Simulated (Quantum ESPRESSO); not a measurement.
## Mg3PN (invented, antiperovskite type): deformation potentials from strained cells

What does a small strain do to the gap and valleys of Mg3PN (invented, antiperovskite type)? The cell was relaxed beforehand at this level; its volume lies 11.0 % under that of the starting entry.

Main program and level: Quantum ESPRESSO 7.5; DFT LDA, scalar-relativistic, plane waves, PseudoDojo norm-conserving pseudopotentials.

Report form: the programs' logs are mostly left out.

### Step 1. The structure

Symmetry: Pm-3m, No. 221, cubic system. Conventional cell: a = 4.110 Å, b = 4.110 Å, c = 4.110 Å, α = 90.00°, β = 90.00°, γ = 90.00°. P has 12 Mg at 2.91 Å nearest. Nearest to N lie 6 Mg at 2.05 Å. Nearest to Mg lie 2 N at 2.05 Å and 4 P at 2.91 Å and 8 Mg at 2.91 Å. Farther neighbours and most contacts between anions are not listed.

Structure file:

```cif
data_structure
_symmetry_space_group_name_H-M 'Pm-3m'
_symmetry_Int_Tables_number 221
_cell_length_a 4.1095
_cell_length_b 4.1095
_cell_length_c 4.1095
_cell_angle_alpha 90.000
_cell_angle_beta 90.000
_cell_angle_gamma 90.000
_cell_volume 69.40
loop_
_atom_site_label
_atom_site_type_symbol
_atom_site_symmetry_multiplicity
_atom_site_Wyckoff_symbol
_atom_site_fract_x
_atom_site_fract_y
_atom_site_fract_z
_atom_site_occupancy
P1 P 1 a 0.00000 0.00000 0.00000 1
N1 N 1 b 0.50000 0.50000 0.50000 1
Mg1 Mg 3 c 0.50000 0.50000 0.00000 1
```

### Step 2. Ground state

The self-consistent density of the unstrained cell, on which its band runs build.

Contents of scf.in:

```
 &control
    calculation='scf',
    prefix='x',
    outdir='./tmp',
    pseudo_dir='./pseudo',
    tprnfor=.true.,
    tstress=.true.,
 /
 &system
    ibrav=0,
    nat=5,
    ntyp=3,
    ecutwfc=84.0,
    occupations='fixed',
    nbnd=22,
 /
 &electrons
    conv_thr=1.0d-12,
    mixing_beta=0.7,
    electron_maxstep=100,
 /
ATOMIC_SPECIES
 P      30.9738  P.upf
 N      14.0070  N.upf
 Mg     24.3050  Mg.upf
CELL_PARAMETERS angstrom
     4.109549730    0.000000000    0.000000000
     0.000000000    4.109549730    0.000000000
     0.000000000    0.000000000    4.109549730
ATOMIC_POSITIONS crystal
 P      0.000000000   0.000000000   0.000000000
 N      0.500000000   0.500000000   0.500000000
 Mg     0.500000000   0.500000000   0.000000000
 Mg     0.500000000   0.000000000   0.500000000
 Mg     0.000000000   0.500000000   0.500000000
K_POINTS automatic
 6 6 6 0 0 0
```

Started as:

```console
OMP_NUM_THREADS=1 mpirun -n 4 pw.x -nk 4 -in scf.in > scf.out
```

It took 14 s on 4 MPI ranks of Arm Neoverse V1, shared host; peak memory 0.1 GiB; 57 s of CPU time.

Numbers from this step:

```yaml
free_energy: -5314.6151 eV
energy_per_atom: -1062.9230 eV
volume_per_atom: 13.88 Å³
pressure: -0.019 GPa
gap_on_the_ground_state_mesh: 1.694 eV
```

At this level the gap is 1.69 eV on the k-mesh of the self-consistent run, which can miss the band edges.

### Step 3. Curvature at the band edges

The curvature is taken from levels at small steps around each extremum, in 13 directions and at two step lengths.

Contents of bands.in:

```
 &control
  verbosity = 'high'
    calculation='bands',
    prefix='x',
    outdir='./tmp',
    pseudo_dir='./pseudo',
 /
 &system
  nbnd = 31
    ibrav=0,
    nat=5,
    ntyp=3,
    ecutwfc=84.0,
    occupations='fixed',
 /
 &electrons
  diago_full_acc = .true.
  diago_thr_init = 1.0d-9
    conv_thr=1.0d-12,
    mixing_beta=0.7,
    electron_maxstep=100,
 /
ATOMIC_SPECIES
 P      30.9738  P.upf
 N      14.0070  N.upf
 Mg     24.3050  Mg.upf
CELL_PARAMETERS angstrom
     4.109549730    0.000000000    0.000000000
     0.000000000    4.109549730    0.000000000
     0.000000000    0.000000000    4.109549730
ATOMIC_POSITIONS crystal
 P      0.000000000   0.000000000   0.000000000
 N      0.500000000   0.500000000   0.500000000
 Mg     0.500000000   0.500000000   0.000000000
 Mg     0.500000000   0.000000000   0.500000000
 Mg     0.000000000   0.500000000   0.500000000
K_POINTS crystal
 212
   0.000000000  0.000000000  0.000000000 1
   0.005232441  0.000000000  0.000000000 1
   0.000000000  0.005232441  0.000000000 1
   0.000000000  0.000000000  0.005232441 1
   0.003699895  0.003699895  0.000000000 1
   0.003699895 -0.003699895  0.000000000 1
   0.003699895  0.000000000  0.003699895 1
   0.003699895  0.000000000 -0.003699895 1
      [... 204 more points cut here ...]
```

Started as:

```console
OMP_NUM_THREADS=1 mpirun -n 4 pw.x -nk 4 -in bands.in > bands.out
```

Elapsed: 80 s, on 4 MPI ranks; peak memory 0.08 GiB.

Numbers from this step:

| Quantity | Value |
| --- | --- |
| gap | 1.694 eV |
| least direct gap at the extrema | 1.694 eV |

Principal masses from central differences at 0.008 and 0.03 1/Å; none where several bands meet, where no mass tensor could be fitted or where the gap at the point is too small for a parabola; 0.04 and 0.08 1/Å away from Γ, extrapolated to zero step, since the plane-wave count jumps with k. Band extrema:

| band | point | k1 | k2 | k3 | valleys in the zone | degeneracy | E - E_VBM (eV) | direct gap there (eV) | m1 (m_e) | m2 (m_e) | m3 (m_e) | DOS mass of one valley (m_e) | conductivity mass (m_e) | non-parabolicity (1/eV) |
| --- | --- | --- | --- | --- | --- | --- | --- | --- | --- | --- | --- | --- | --- | --- |
| conduction | Γ | 0 | 0 | 0 | 1 | 2 | 1.694 | 1.694 | - | - | - | - | - | - |
| conduction | M | 0 | -0.5 | -0.5 | 3 | 1 | 1.824 | 2.268 | 0.256 | 0.256 | 0.351 | 0.284 | 0.281 | - |
| valence | Γ | 0 | 0 | 0 | 1 | 3 | 0 | 1.694 | - | - | - | - | - | - |
| valence | M | 0 | -0.5 | -0.5 | 3 | 1 | -0.4439 | 2.268 | 0.15 | 1.26 | 1.26 | 0.621 | 0.363 | - |

The refined gap is 1.694 eV, within a few meV of the value on the ground-state mesh. The valence top is threefold here, which spin–orbit coupling would split.

### Step 4. Ground state of the strained cell: uniform, +1 %

Uniform scaling of the cell gives the volume potentials and the stiffness against it.

The cell differs from the one that the last finished run ended in (a 4.110 → 4.151 Å, b 4.110 → 4.151 Å, c 4.110 → 4.151 Å).

Edit scf.in of step 2 so:

```diff
@@ -17,3 +17,3 @@
  &electrons
-    conv_thr=1.0d-12,
+    conv_thr=1.0d-10,
     mixing_beta=0.7,
@@ -26,5 +26,5 @@
 CELL_PARAMETERS angstrom
-     4.109549730    0.000000000    0.000000000
-     0.000000000    4.109549730    0.000000000
-     0.000000000    0.000000000    4.109549730
+     4.150645227    0.000000000    0.000000000
+     0.000000000    4.150645227    0.000000000
+     0.000000000    0.000000000    4.150645227
 ATOMIC_POSITIONS crystal
```

Started as:

```console
OMP_NUM_THREADS=1 mpirun -n 4 pw.x -nk 4 -in scf.in > scf.out
```

It took 15 s on 4 MPI ranks; peak memory 0.16 GiB; 59 s of CPU time.

The run ends at a pressure of -2.88 GPa.

### Step 5. Strained cell: uniform, +1 %

The levels at the band extrema in this cell.

Contents of bands.in:

```
 &control
  verbosity = 'high'
    calculation='bands',
    prefix='x',
    outdir='./tmp',
    pseudo_dir='./pseudo',
 /
 &system
  nbnd = 29
    ibrav=0,
    nat=5,
    ntyp=3,
    ecutwfc=84.0,
    occupations='fixed',
 /
 &electrons
  diago_full_acc = .true.
  diago_thr_init = 1.0d-9
    conv_thr=1.0d-10,
    mixing_beta=0.7,
    electron_maxstep=100,
 /
ATOMIC_SPECIES
 P      30.9738  P.upf
 N      14.0070  N.upf
 Mg     24.3050  Mg.upf
CELL_PARAMETERS angstrom
     4.150645227    0.000000000    0.000000000
     0.000000000    4.150645227    0.000000000
     0.000000000    0.000000000    4.150645227
ATOMIC_POSITIONS crystal
 P      0.000000000   0.000000000   0.000000000
 N      0.500000000   0.500000000   0.500000000
 Mg     0.500000000   0.500000000   0.000000000
 Mg     0.500000000   0.000000000   0.500000000
 Mg     0.000000000   0.500000000   0.500000000
K_POINTS crystal
 5
   0.000000000  0.000000000  0.000000000 1
   0.000000000  0.500000000  0.500000000 1
   0.500000000  0.000000000  0.500000000 1
   0.500000000  0.500000000  0.000000000 1
   0.000000000  0.000000000  0.000000000 1
```

Started as:

```console
OMP_NUM_THREADS=1 mpirun -n 4 pw.x -nk 4 -in bands.in > bands.out
```

Elapsed: 3.4 s, on 4 MPI ranks; peak memory 0.16 GiB.

From the highest filled level of the list; bands 1 to 20 are filled. Levels at the listed points:

| k1 | k2 | k3 | band 18 (eV) | band 19 (eV) | band 20 (eV) | band 21 (eV) | band 22 (eV) | band 23 (eV) |
| --- | --- | --- | --- | --- | --- | --- | --- | --- |
| 0 | 0 | 0 | 0 | 0 | 0 | 1.706 | 1.706 | 1.905 |
| 0 | 0.5 | 0.5 | -0.8977 | -0.8977 | -0.4079 | 1.742 | 2.567 | 4.105 |
| 0.5 | 0 | 0.5 | -0.8977 | -0.8977 | -0.4079 | 1.742 | 2.567 | 4.105 |
| 0.5 | 0.5 | 0 | -0.8977 | -0.8977 | -0.4079 | 1.742 | 2.567 | 4.105 |
| 0 | 0 | 0 | 0 | 0 | 0 | 1.706 | 1.706 | 1.905 |

### Step 6. Ground state of the strained cell: uniform, -1 %

The same strain reversed: the difference of the two runs gives the linear term.

The cell differs from the one that the last finished run ended in (a 4.151 → 4.068 Å, b 4.151 → 4.068 Å, c 4.151 → 4.068 Å).

Edit scf.in of step 4 so:

```diff
@@ -26,5 +26,5 @@
 CELL_PARAMETERS angstrom
-     4.150645227    0.000000000    0.000000000
-     0.000000000    4.150645227    0.000000000
-     0.000000000    0.000000000    4.150645227
+     4.068454233    0.000000000    0.000000000
+     0.000000000    4.068454233    0.000000000
+     0.000000000    0.000000000    4.068454233
 ATOMIC_POSITIONS crystal
```

Started as:

```console
OMP_NUM_THREADS=1 mpirun -n 4 pw.x -nk 4 -in scf.in > scf.out
```

Run time: 14 s. Hardware: 4 MPI ranks; peak memory 0.16 GiB.

The run ends at a pressure of 3.25 GPa.

### Step 7. Strained cell: uniform, -1 %

Edit bands.in of step 5 so:

```diff
@@ -27,5 +27,5 @@
 CELL_PARAMETERS angstrom
-     4.150645227    0.000000000    0.000000000
-     0.000000000    4.150645227    0.000000000
-     0.000000000    0.000000000    4.150645227
+     4.068454233    0.000000000    0.000000000
+     0.000000000    4.068454233    0.000000000
+     0.000000000    0.000000000    4.068454233
 ATOMIC_POSITIONS crystal
```

Started as:

```console
OMP_NUM_THREADS=1 mpirun -n 4 pw.x -nk 4 -in bands.in > bands.out
```

Elapsed: 3.2 s, on 4 MPI ranks; peak memory 0.16 GiB.

From the highest filled level of the list; bands 1 to 20 are filled. Levels at the listed points:

| k1 | k2 | k3 | band 18 (eV) | band 19 (eV) | band 20 (eV) | band 21 (eV) | band 22 (eV) | band 23 (eV) |
| --- | --- | --- | --- | --- | --- | --- | --- | --- |
| 0 | 0 | 0 | 0 | 0 | 0 | 1.678 | 1.678 | 2.38 |
| 0 | 0.5 | 0.5 | -0.9653 | -0.9653 | -0.4822 | 1.905 | 2.698 | 4.147 |
| 0.5 | 0 | 0.5 | -0.9653 | -0.9653 | -0.4822 | 1.905 | 2.698 | 4.147 |
| 0.5 | 0.5 | 0 | -0.9653 | -0.9653 | -0.4822 | 1.905 | 2.698 | 4.147 |
| 0 | 0 | 0 | 0 | 0 | 0 | 1.678 | 1.678 | 2.38 |

### Step 8. Ground state of the strained cell: along z, +1 %

A stretch along z lowers the symmetry: it can split degenerate edges and shift valleys on the z axis against those on x and y.

The cell differs from the one that the last finished run ended in (a 4.068 → 4.110 Å, b 4.068 → 4.110 Å, c 4.068 → 4.151 Å).

Edit scf.in of step 6 so:

```diff
@@ -26,5 +26,5 @@
 CELL_PARAMETERS angstrom
-     4.068454233    0.000000000    0.000000000
-     0.000000000    4.068454233    0.000000000
-     0.000000000    0.000000000    4.068454233
+     4.109549730    0.000000000    0.000000000
+     0.000000000    4.109549730    0.000000000
+     0.000000000    0.000000000    4.150645227
 ATOMIC_POSITIONS crystal
```

Started as:

```console
OMP_NUM_THREADS=1 mpirun -n 4 pw.x -nk 4 -in scf.in > scf.out
```

The job ended after 27 s (4 MPI ranks; peak memory 0.16 GiB; 1.8 min of CPU time).

The run ends at a pressure of -1.00 GPa.

### Step 9. Strained cell: along z, +1 %

Edit bands.in of step 7 so:

```diff
@@ -27,5 +27,5 @@
 CELL_PARAMETERS angstrom
-     4.068454233    0.000000000    0.000000000
-     0.000000000    4.068454233    0.000000000
-     0.000000000    0.000000000    4.068454233
+     4.109549730    0.000000000    0.000000000
+     0.000000000    4.109549730    0.000000000
+     0.000000000    0.000000000    4.150645227
 ATOMIC_POSITIONS crystal
```

Started as:

```console
OMP_NUM_THREADS=1 mpirun -n 4 pw.x -nk 4 -in bands.in > bands.out
```

Wall time 3.4 s (4 MPI ranks); peak memory 0.16 GiB.

From the highest filled level of the list; bands 1 to 20 are filled. Levels at the listed points:

| k1 | k2 | k3 | band 18 (eV) | band 19 (eV) | band 20 (eV) | band 21 (eV) | band 22 (eV) | band 23 (eV) |
| --- | --- | --- | --- | --- | --- | --- | --- | --- |
| 0 | 0 | 0 | -0.0247 | 0 | 0 | 1.629 | 1.746 | 2.056 |
| 0 | 0.5 | 0.5 | -0.9164 | -0.9119 | -0.4189 | 1.796 | 2.647 | 4.143 |
| 0.5 | 0 | 0.5 | -0.9164 | -0.9119 | -0.4189 | 1.796 | 2.647 | 4.143 |
| 0.5 | 0.5 | 0 | -0.9565 | -0.9565 | -0.4806 | 1.772 | 2.514 | 4.046 |
| 0 | 0 | 0 | -0.0247 | 0 | 0 | 1.629 | 1.746 | 2.056 |

### Step 10. Ground state of the strained cell: along z, -1 %

The cell differs from the one that the last finished run ended in (c 4.151 → 4.068 Å).

Edit scf.in of step 8 so:

```diff
@@ -28,3 +28,3 @@
      0.000000000    4.109549730    0.000000000
-     0.000000000    0.000000000    4.150645227
+     0.000000000    0.000000000    4.068454233
 ATOMIC_POSITIONS crystal
```

Started as:

```console
OMP_NUM_THREADS=1 mpirun -n 4 pw.x -nk 4 -in scf.in > scf.out
```

It took 26 s on 4 MPI ranks; peak memory 0.16 GiB.

The run ends at a pressure of 1.04 GPa.

### Step 11. Strained cell: along z, -1 %

Edit bands.in of step 9 so:

```diff
@@ -29,3 +29,3 @@
      0.000000000    4.109549730    0.000000000
-     0.000000000    0.000000000    4.150645227
+     0.000000000    0.000000000    4.068454233
 ATOMIC_POSITIONS crystal
```

Started as:

```console
OMP_NUM_THREADS=1 mpirun -n 4 pw.x -nk 4 -in bands.in > bands.out
```

Elapsed: 3.4 s, on 4 MPI ranks; peak memory 0.16 GiB; 13 s of CPU time.

From the highest filled level of the list; bands 1 to 20 are filled. Levels at the listed points:

| k1 | k2 | k3 | band 18 (eV) | band 19 (eV) | band 20 (eV) | band 21 (eV) | band 22 (eV) | band 23 (eV) |
| --- | --- | --- | --- | --- | --- | --- | --- | --- |
| 0 | 0 | 0 | -0.0283 | -0.0283 | 0 | 1.613 | 1.722 | 2.203 |
| 0 | 0.5 | 0.5 | -0.9783 | -0.973 | -0.4965 | 1.824 | 2.59 | 4.079 |
| 0.5 | 0 | 0.5 | -0.9783 | -0.973 | -0.4965 | 1.824 | 2.59 | 4.079 |
| 0.5 | 0.5 | 0 | -0.9329 | -0.9329 | -0.4315 | 1.848 | 2.726 | 4.185 |
| 0 | 0 | 0 | -0.0283 | -0.0283 | 0 | 1.613 | 1.722 | 2.203 |

### Step 12. Ground state of the strained cell: shear along [111], +1 %

A shear along [111] gives the trigonal potential and C44.

The cell differs from the one that the last finished run ended in (c 4.068 → 4.110 Å, α 90.0 → 88.8°, β 90.0 → 88.8°, γ 90.0 → 88.8°).

Edit scf.in of step 10 so:

```diff
@@ -26,5 +26,5 @@
 CELL_PARAMETERS angstrom
-     4.109549730    0.000000000    0.000000000
-     0.000000000    4.109549730    0.000000000
-     0.000000000    0.000000000    4.068454233
+     4.109549730    0.041095497    0.041095497
+     0.041095497    4.109549730    0.041095497
+     0.041095497    0.041095497    4.109549730
 ATOMIC_POSITIONS crystal
```

Started as:

```console
OMP_NUM_THREADS=1 mpirun -n 4 pw.x -nk 4 -in scf.in > scf.out
```

Elapsed: 23 s, on 4 MPI ranks; peak memory 0.16 GiB; 90 s of CPU time.

The run ends at a pressure of 0.07 GPa.

### Step 13. Strained cell: shear along [111], +1 %

Edit bands.in of step 11 so:

```diff
@@ -27,5 +27,5 @@
 CELL_PARAMETERS angstrom
-     4.109549730    0.000000000    0.000000000
-     0.000000000    4.109549730    0.000000000
-     0.000000000    0.000000000    4.068454233
+     4.109549730    0.041095497    0.041095497
+     0.041095497    4.109549730    0.041095497
+     0.041095497    0.041095497    4.109549730
 ATOMIC_POSITIONS crystal
```

Started as:

```console
OMP_NUM_THREADS=1 mpirun -n 4 pw.x -nk 4 -in bands.in > bands.out
```

Run time: 3.4 s. Hardware: 4 MPI ranks; peak memory 0.16 GiB; 13 s of CPU time.

From the highest filled level of the list; bands 1 to 20 are filled. Levels at the listed points:

| k1 | k2 | k3 | band 18 (eV) | band 19 (eV) | band 20 (eV) | band 21 (eV) | band 22 (eV) | band 23 (eV) |
| --- | --- | --- | --- | --- | --- | --- | --- | --- |
| 0 | 0 | 0 | -0.1257 | 0 | 0 | 1.655 | 1.655 | 2.079 |
| 0 | 0.5 | 0.5 | -1.022 | -0.9174 | -0.4782 | 1.758 | 2.58 | 4.059 |
| 0.5 | 0 | 0.5 | -1.022 | -0.9174 | -0.4782 | 1.758 | 2.58 | 4.059 |
| 0.5 | 0.5 | 0 | -1.022 | -0.9174 | -0.4782 | 1.758 | 2.58 | 4.059 |
| 0 | 0 | 0 | -0.1257 | 0 | 0 | 1.655 | 1.655 | 2.079 |

[end of part 1 of 2]

[Launcher and loader lines and one remark on files are left out of these logs.]

[Logs are printed without paths, hosts, clocks, repeated set-up lines and the standing remarks that a program may print on its own settings, such as how far it seeks lower states.]

[Hosts, paths, dates, database ids (printed as entryN), source tags and the programs' standing remarks are cut or masked in the printed files.]
